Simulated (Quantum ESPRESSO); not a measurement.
# Carriers in Na3SF (invented, antiperovskite type), part 2 of 6

Aim: where do the bands of Na3SF (invented, antiperovskite type) have their extrema, how heavy are electrons and holes, and what Seebeck coefficient follows?

Quantum ESPRESSO 7.5; DFT PBEsol, scalar-relativistic, plane waves, GBRV ultrasoft pseudopotentials.

So far, gap on the ground-state mesh (eV): step 2 (a first look on a coarse mesh) 1.97.

### 3. Relaxing the structure

Gaps and masses hang on the geometry, which is therefore relaxed at this level first.

The input, relax.in:

```
&control
   calculation = 'vc-relax'
   prefix = 'x'
   outdir = './tmp'
   pseudo_dir = './pseudo'
   tprnfor = .true.
   tstress = .true.
   forc_conv_thr = 2.0d-05
   etot_conv_thr = 1.0d-07
   nstep = 40
/
&system
   ibrav = 0
   nat = 5
   ntyp = 3
   ecutwfc = 45.0
   ecutrho = 270.0
   occupations = 'fixed'
   nbnd = 22
/
&electrons
   conv_thr = 1.0d-11
   mixing_beta = 0.7
   electron_maxstep = 100
/
&ions
/
&cell
   press_conv_thr = 0.1
/
ATOMIC_SPECIES
 F      18.9984  F.upf
 S      32.0600  S.upf
 Na     22.9898  Na.upf
CELL_PARAMETERS angstrom
     5.720000000    0.000000000    0.000000000
     0.000000000    5.720000000    0.000000000
     0.000000000    0.000000000    5.720000000
ATOMIC_POSITIONS crystal
 F      0.000000000   0.000000000   0.000000000
 S      0.500000000   0.500000000   0.500000000
 Na     0.500000000   0.500000000   0.000000000
 Na     0.500000000   0.000000000   0.500000000
 Na     0.000000000   0.500000000   0.500000000
K_POINTS automatic
 4 4 4 0 0 0
```

On the command line:

```console
$ OMP_NUM_THREADS=1 mpirun -n 4 pw.x -nk 4 -in relax.in > relax.out
```

What it wrote:

```text
[banner, memory and clock lines left out]
Program PWSCF v.7.5

     Message from routine setup:
     using ibrav=0 with symmetry is DISCOURAGED, use correct ibrav instead

     G-vector sticks info

     bravais-lattice index     =            0
     lattice parameter (alat)  =      10.8092  a.u.
     unit-cell volume          =    1262.9457 (a.u.)^3
     number of atoms/cell      =            5
     number of atomic types    =            3
     number of electrons       =        40.00
     number of Kohn-Sham states=           22
     kinetic-energy cutoff     =      45.0000  Ry
     charge density cutoff     =     270.0000  Ry
     scf convergence threshold =      1.0E-11
     mixing beta               =       0.7000
     number of iterations used =            8  plain     mixing
     energy convergence thresh.=      1.0E-07
     force convergence thresh. =      2.0E-05
     press convergence thresh. =      1.0E-01
     Exchange-correlation= SLA  PW   PSX  PSC
                           (   1   4  10   8   0   0   0)
     nstep                     =           40

     celldm(1)=  10.809233  celldm(2)=   0.000000  celldm(3)=   0.000000
     celldm(4)=   0.000000  celldm(5)=   0.000000  celldm(6)=   0.000000

     crystal axes: (cart. coord. in units of alat)
               a(1) = (   1.000000   0.000000   0.000000 )
               a(2) = (   0.000000   1.000000   0.000000 )
               a(3) = (   0.000000   0.000000   1.000000 )

     reciprocal axes: (cart. coord. in units 2 pi/alat)
               b(1) = (  1.000000  0.000000  0.000000 )
               b(2) = (  0.000000  1.000000  0.000000 )
               b(3) = (  0.000000  0.000000  1.000000 )

     PseudoPot. # 1 for F  read from file:
     ./pseudo/F.upf
     Pseudo is Ultrasoft, Zval =  7.0
     Using radial grid of  799 points,  4 beta functions with:
                l(1) =   0
                l(2) =   0
                l(3) =   1
                l(4) =   1
     Q(r) pseudized with  8 coefficients,  rinner =    0.950   0.950   0.950

     PseudoPot. # 2 for S  read from file:
     ./pseudo/S.upf
     Pseudo is Ultrasoft + core correction, Zval =  6.0
     Using radial grid of  907 points,  6 beta functions with:
                l(1) =   0
                l(2) =   0
                l(3) =   1
                l(4) =   1
                l(5) =   2
                l(6) =   2
     Q(r) pseudized with  8 coefficients,  rinner =    1.300   1.300   1.300
                                                       1.300   1.300

     PseudoPot. # 3 for Na read from file:
     ./pseudo/Na.upf
     Pseudo is Ultrasoft, Zval =  9.0
     Using radial grid of  819 points,  5 beta functions with:
                l(1) =   0
                l(2) =   0
                l(3) =   1
                l(4) =   1
                l(5) =   2
     Q(r) pseudized with  8 coefficients,  rinner =    1.250   1.250   1.250
                                                       1.250   1.250

     atomic species   valence    mass     pseudopotential
     F                 7.00    18.99840     F ( 1.00)
     S                 6.00    32.06000     S ( 1.00)
     Na                9.00    22.98980     Na( 1.00)

     48 Sym. Ops., with inversion, found

   Cartesian axes

     site n.     atom                  positions (alat units)
         1        F      tau(   1) = (   0.0000000   0.0000000   0.0000000  )
         2        S      tau(   2) = (   0.5000000   0.5000000   0.5000000  )
         3        Na     tau(   3) = (   0.5000000   0.5000000   0.0000000  )
         4        Na     tau(   4) = (   0.5000000   0.0000000   0.5000000  )
         5        Na     tau(   5) = (   0.0000000   0.5000000   0.5000000  )

     number of k points=    10
                       cart. coord. in units 2pi/alat
        k(    1) = (   0.0000000   0.0000000   0.0000000), wk =   0.0312500
        k(    2) = (   0.0000000   0.0000000   0.2500000), wk =   0.1875000
        k(    3) = (   0.0000000   0.0000000  -0.5000000), wk =   0.0937500
        k(    4) = (   0.0000000   0.2500000   0.2500000), wk =   0.3750000
        k(    5) = (   0.0000000   0.2500000  -0.5000000), wk =   0.3750000
        k(    6) = (   0.0000000  -0.5000000  -0.5000000), wk =   0.0937500
        k(    7) = (   0.2500000   0.2500000   0.2500000), wk =   0.2500000
        k(    8) = (   0.2500000   0.2500000  -0.5000000), wk =   0.3750000
        k(    9) = (   0.2500000  -0.5000000  -0.5000000), wk =   0.1875000
        k(   10) = (  -0.5000000  -0.5000000  -0.5000000), wk =   0.0312500

     Dense  grid:    94533 G-vectors     FFT dimensions: (  60,  60,  60)

     Smooth grid:    51483 G-vectors     FFT dimensions: (  48,  48,  48)

     Initial potential from superposition of free atoms

     starting charge      39.9807, renormalised to      40.0000
     Starting wfcs are   23 randomized atomic wfcs

     per-process dynamical memory:    73.3 Mb

     Self-consistent Calculation

     iteration #  1     ecut=    45.00 Ry     beta= 0.70
     Davidson diagonalization with overlap
     ethr =  1.00E-02,  avg # of iterations =  2.4

     total energy              =    -357.89810633 Ry
     estimated scf accuracy    <       0.83429239 Ry

     iteration #  2     ecut=    45.00 Ry     beta= 0.70
     Davidson diagonalization with overlap
     ethr =  2.09E-03,  avg # of iterations =  4.7

     total energy              =    -357.32589365 Ry
     estimated scf accuracy    <       4.24372695 Ry

     iteration #  3     ecut=    45.00 Ry     beta= 0.70
     Davidson diagonalization with overlap
     ethr =  2.09E-03,  avg # of iterations =  3.3

     total energy              =    -358.26221676 Ry
     estimated scf accuracy    <       0.42006142 Ry

     iteration #  4     ecut=    45.00 Ry     beta= 0.70
     Davidson diagonalization with overlap
     ethr =  1.05E-03,  avg # of iterations =  2.0

     total energy              =    -358.24497363 Ry
     estimated scf accuracy    <       0.12400340 Ry

     iteration #  5     ecut=    45.00 Ry     beta= 0.70
     Davidson diagonalization with overlap
     ethr =  3.10E-04,  avg # of iterations =  2.7

     total energy              =    -358.26957999 Ry
     estimated scf accuracy    <       0.00183568 Ry

     iteration #  6     ecut=    45.00 Ry     beta= 0.70
     Davidson diagonalization with overlap
     ethr =  4.59E-06,  avg # of iterations =  4.8

     total energy              =    -358.26958147 Ry
     estimated scf accuracy    <       0.00468924 Ry

     iteration #  7     ecut=    45.00 Ry     beta= 0.70
     Davidson diagonalization with overlap
     ethr =  4.59E-06,  avg # of iterations =  4.4

[...]
PseudoPot. # 2 for S  read from file:
     ./pseudo/S.upf
     Pseudo is Ultrasoft + core correction, Zval =  6.0
     Using radial grid of  907 points,  6 beta functions with:
[...]
l(4) =   1
                l(5) =   2
                l(6) =   2
     Q(r) pseudized with  8 coefficients,  rinner =    1.300   1.300   1.300
                                                       1.300   1.300

     PseudoPot. # 3 for Na read from file:
     ./pseudo/Na.upf
     Pseudo is Ultrasoft, Zval =  9.0
     Using radial grid of  819 points,  5 beta functions with:
                l(1) =   0
                l(2) =   0
                l(3) =   1
                l(4) =   1
                l(5) =   2
     Q(r) pseudized with  8 coefficients,  rinner =    1.250   1.250   1.250
                                                       1.250   1.250

     atomic species   valence    mass     pseudopotential
     F                 7.00    18.99840     F ( 1.00)
     S                 6.00    32.06000     S ( 1.00)
     Na                9.00    22.98980     Na( 1.00)

     48 Sym. Ops., with inversion, found

   Cartesian axes

     site n.     atom                  positions (alat units)
         1        F      tau(   1) = (   0.0000000   0.0000000   0.0000000  )
         2        S      tau(   2) = (   0.4496066   0.4496066   0.4496066  )
         3        Na     tau(   3) = (   0.4496066   0.4496066   0.0000000  )
         4        Na     tau(   4) = (   0.4496066   0.0000000   0.4496066  )
         5        Na     tau(   5) = (   0.0000000   0.4496066   0.4496066  )

     number of k points=    10
                       cart. coord. in units 2pi/alat
        k(    1) = (   0.0000000   0.0000000   0.0000000), wk =   0.0312500
        k(    2) = (   0.0000000   0.0000000   0.2780208), wk =   0.1875000
        k(    3) = (   0.0000000   0.0000000  -0.5560416), wk =   0.0937500
        k(    4) = (   0.0000000   0.2780208   0.2780208), wk =   0.3750000
        k(    5) = (   0.0000000   0.2780208  -0.5560416), wk =   0.3750000
        k(    6) = (   0.0000000  -0.5560416  -0.5560416), wk =   0.0937500
        k(    7) = (   0.2780208   0.2780208   0.2780208), wk =   0.2500000
        k(    8) = (   0.2780208   0.2780208  -0.5560416), wk =   0.3750000
        k(    9) = (   0.2780208  -0.5560416  -0.5560416), wk =   0.1875000
        k(   10) = (  -0.5560416  -0.5560416  -0.5560416), wk =   0.0312500

     Dense  grid:    68891 G-vectors     FFT dimensions: (  54,  54,  54)

     Smooth grid:    37529 G-vectors     FFT dimensions: (  45,  45,  45)

     Initial potential from superposition of free atoms

     starting charge      39.9807, renormalised to      40.0000
     Starting wfcs are   23 randomized atomic wfcs

     per-process dynamical memory:    71.6 Mb

     Self-consistent Calculation

[...]
total energy              =    -358.32085059 Ry
[...]
iteration #  9     ecut=    45.00 Ry     beta= 0.70
     Davidson diagonalization with overlap
     ethr =  1.12E-09,  avg # of iterations =  3.4

     total energy              =    -358.32085071 Ry
     estimated scf accuracy    <       0.00000003 Ry

     iteration # 10     ecut=    45.00 Ry     beta= 0.70
     Davidson diagonalization with overlap
     ethr =  6.65E-11,  avg # of iterations =  3.3

     total energy              =    -358.32085072 Ry
     estimated scf accuracy    <          9.1E-10 Ry

     iteration # 11     ecut=    45.00 Ry     beta= 0.70
     Davidson diagonalization with overlap
     ethr =  2.28E-12,  avg # of iterations =  3.1

     total energy              =    -358.32085072 Ry
     estimated scf accuracy    <          4.5E-10 Ry

     iteration # 12     ecut=    45.00 Ry     beta= 0.70
     Davidson diagonalization with overlap
     ethr =  1.11E-12,  avg # of iterations =  2.7

     total energy              =    -358.32085072 Ry
     estimated scf accuracy    <          4.3E-11 Ry

     iteration # 13     ecut=    45.00 Ry     beta= 0.70
     Davidson diagonalization with overlap
     ethr =  1.07E-13,  avg # of iterations =  2.2

     total energy              =    -358.32085072 Ry
     estimated scf accuracy    <          8.3E-12 Ry

     iteration # 14     ecut=    45.00 Ry     beta= 0.70
     Davidson diagonalization with overlap
     ethr =  1.00E-13,  avg # of iterations =  2.2

     total energy              =    -358.32085072 Ry
     estimated scf accuracy    <          2.7E-12 Ry

     iteration # 15     ecut=    45.00 Ry     beta= 0.70
     Davidson diagonalization with overlap
     ethr =  1.00E-13,  avg # of iterations =  1.0

     total energy              =    -358.32085072 Ry
     estimated scf accuracy    <          3.4E-13 Ry

     iteration # 16     ecut=    45.00 Ry     beta= 0.70
     Davidson diagonalization with overlap
     ethr =  1.00E-13,  avg # of iterations =  1.0

     End of self-consistent calculation

          k = 0.0000 0.0000 0.0000 (  4697 PWs)   bands (ev):

[...]
k = 0.0000 0.0000 0.2780 (  4713 PWs)   bands (ev):

[...]
k = 0.0000 0.0000-0.5560 (  4700 PWs)   bands (ev):

[...]
k = 0.0000 0.2780 0.2780 (  4689 PWs)   bands (ev):

[...]
k = 0.0000 0.2780-0.5560 (  4670 PWs)   bands (ev):

[...]
k = 0.0000-0.5560-0.5560 (  4684 PWs)   bands (ev):

[...]
-0.6110  -0.6098  -0.4915  -0.4915   4.2164   5.9202

          k = 0.2780 0.2780 0.2780 (  4695 PWs)   bands (ev):

   -50.4038 -50.4023 -50.4023 -22.5298 -22.5264 -22.5264 -22.5147 -22.5147
   -22.5120 -22.4834 -22.4465 -22.4465 -18.8307 -10.1991  -1.1038  -1.0556
    -1.0556  -0.5650  -0.5394  -0.5394   3.8460   5.7435

          k = 0.2780 0.2780-0.5560 (  4676 PWs)   bands (ev):

   -50.4033 -50.4028 -50.4023 -22.5302 -22.5287 -22.5275 -22.5139 -22.5113
   -22.5100 -22.4924 -22.4470 -22.4418 -18.8304 -10.1584  -1.3330  -1.1311
    -0.9080  -0.6745  -0.5440  -0.5153   4.5596   4.9837

          k = 0.2780-0.5560-0.5560 (  4692 PWs)   bands (ev):

   -50.4028 -50.4028 -50.4028 -22.5334 -22.5294 -22.5294 -22.5106 -22.5106
   -22.5068 -22.5022 -22.4453 -22.4374 -18.8301 -10.1180  -1.3035  -1.3035
    -0.8964  -0.6697  -0.5854  -0.5854   4.5734   5.4038

          k =-0.5560-0.5560-0.5560 (  4680 PWs)   bands (ev):

   -50.4028 -50.4028 -50.4028 -22.5333 -22.5333 -22.5333 -22.5123 -22.5068
   -22.5068 -22.5068 -22.4374 -22.4374 -18.8299 -10.0778  -1.1527  -1.1527
    -1.1527  -0.7255  -0.7255  -0.7255   5.0601   5.0601

     highest occupied, lowest unoccupied level (ev):    -0.4093    2.2281

!    total energy              =    -358.32085072 Ry
     estimated scf accuracy    <          9.7E-15 Ry

     The total energy is the sum of the following terms:
     one-electron contribution =    -298.01483934 Ry
     hartree contribution      =     157.35721074 Ry
     xc contribution           =     -60.00813301 Ry
     ewald contribution        =    -157.65508910 Ry

     convergence has been achieved in  16 iterations

     Forces acting on atoms (cartesian axes, Ry/au):

     atom    1 type  1   force =     0.00000000    0.00000000    0.00000000
     atom    2 type  2   force =     0.00000000    0.00000000    0.00000000
     atom    3 type  3   force =     0.00000000    0.00000000    0.00000000
     atom    4 type  3   force =     0.00000000    0.00000000    0.00000000
     atom    5 type  3   force =     0.00000000    0.00000000    0.00000000

     Total force =     0.000000     Total SCF correction =     0.000000

     Computing stress (Cartesian axis) and pressure

          total   stress  (Ry/bohr**3)                   (kbar)     P=       -0.27
  -0.00000180   0.00000000   0.00000000           -0.27        0.00        0.00
   0.00000000  -0.00000180   0.00000000            0.00       -0.27        0.00
   0.00000000   0.00000000  -0.00000180            0.00        0.00       -0.27

     XML data file, charge density, pseudopotentials, collected wavefunctions
```

Wall time 2 min (4 MPI ranks of Arm Neoverse V2, shared host); peak memory 0.2 GiB; 7.8 min of CPU time.

Step by step:

```
step  energy less that of the first step (eV)  largest force (eV/Å)  volume (Å³)
   1                                   0.0000                0.0000       187.15
   2                                  -0.0633                0.0000       184.03
   3                                  -0.1545                0.0000       179.42
   4                                  -0.2819                0.0000       172.65
   5                                  -0.4478                0.0000       162.82
   6                                  -0.6251                0.0000       148.78
   7                                  -0.6797                0.0000       131.78
   8                                  -0.6885                0.0000       136.71
   9                                  -0.6886                0.0000       136.11
  10                                  -0.6886                0.0000       136.07
  11                                  -0.6833                0.0000       136.07
```

```csv
"conventional cell, symmetrised",before,after,change
a (Å),5.720,5.143,-10.1 %
b (Å),5.720,5.143,-10.1 %
c (Å),5.720,5.143,-10.1 %
volume (Å³/atom),37.43,27.21,-27.3 %
```

Numbers from this step:

```yaml
free_energy: -4875.2035 eV
energy_per_atom: -975.0407 eV
volume_per_atom: 27.21 Å³
pressure: -0.02700 GPa
gap_on_the_ground_state_mesh: 2.637 eV
```

The cell shrank by 27.3 % in volume.

(Part 2 of 6 ends here.)

[Launcher and loader lines and one remark on files are left out of these logs.]

[Logs are printed without paths, hosts, clocks, repeated set-up lines and the standing remarks that a program may print on its own settings, such as how far it seeks lower states.]

[Hosts, paths, dates, database ids (printed as entryN), source tags and the programs' standing remarks are cut or masked in the printed files.]
